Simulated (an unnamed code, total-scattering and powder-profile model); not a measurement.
# One structure, several PDFs: Zn₃Br

Space group Pm-3m (no. 221), a = 4.3298 Å.

```csv
site,atom,x,y,z
1a,Br,0,0,0
3c,Zn,1/2,1/2,0
```

The structure is made up (other elements in a known structure type) and was relaxed with DFT (r2SCAN) in that symmetry; it need not be stable.

Simulated PDF in the usual small-box form: Gaussian pair peaks weighted by bi bj/⟨b⟩² (atomic numbers for X-rays), the baseline −4πρ₀r, resolution damping and a Fourier cut at Qmax. Base settings: X-ray weights (bi = Z), Uiso Br 0.0057, Zn 0.0068 Å², Qmax 22 Å⁻¹, Qdamp 0.045 Å⁻¹, Qbroad 0.02 Å⁻¹, δ₂ 0 Å², r up to 12.0 Å.

Maxima of clear prominence from the shortest distance on (24 at most), r in Å (G in Å⁻²): 3.06 (11.4), 4.33 (2.2), 5.30 (11.9), 6.12 (2.8), 6.85 (7.5), 7.49 (-0.8), 8.10 (14.2), 8.67 (-2.8), 9.19 (7.0), 9.68 (2.2), 10.15 (1.6), 10.61 (1.2), 11.04 (13.4), 11.86 (5.4).

Change: Uiso to Br 0.0114, Zn 0.0136.

Maxima: 3.06 (7.7), 4.33 (0.8), 5.30 (7.6), 6.12 (1.0), 6.84 (4.1), 7.50 (-1.9), 8.10 (8.8), 9.19 (3.6), 9.68 (0.3), 10.15 (-0.3), 11.03 (8.0), 11.86 (2.2). Against the base, the maximum nearest 3.06 Å goes from 11.4 to 7.7 Å⁻² (shells may merge or split there), the r.m.s. of G beyond 8.4 Å goes from 4.32 to 2.88, the largest change of G is -5.4 Å⁻², at 8.1 Å and the ripple well below the shortest distance goes from 0.05 to 0.00. Widths go as √(Ui + Uj), so peaks sink and close shells merge.

Change: Uiso to Br 0.0228, Zn 0.0272.

Maxima: 3.06 (4.9), 4.32 (-0.2), 5.30 (4.5), 6.12 (-0.3), 6.84 (1.8), 8.10 (5.0), 9.21 (1.5), 11.00 (4.5), 11.88 (0.0). Against the base, the maximum nearest 3.06 Å goes from 11.4 to 4.9 Å⁻² (shells may merge or split there), the r.m.s. of G beyond 8.4 Å goes from 4.32 to 1.81 and the largest change of G is -9.2 Å⁻², at 8.1 Å. Widths go as √(Ui + Uj), so peaks sink and close shells merge.

Measured cost of a run of the study that this comes from (unnamed code, cell relaxation, r2SCAN, Zn3Br, 4 atoms, k-mesh 6×6×6, cutoff 500 eV): 6.7 s on 4 threads of AMD EPYC 7B13 (Zen 3), shared host.

[Logs are printed without paths, hosts, clocks, repeated set-up lines and the standing remarks that a program may print on its own settings, such as how far it seeks lower states.]

[A formula made up here can match a known compound.]
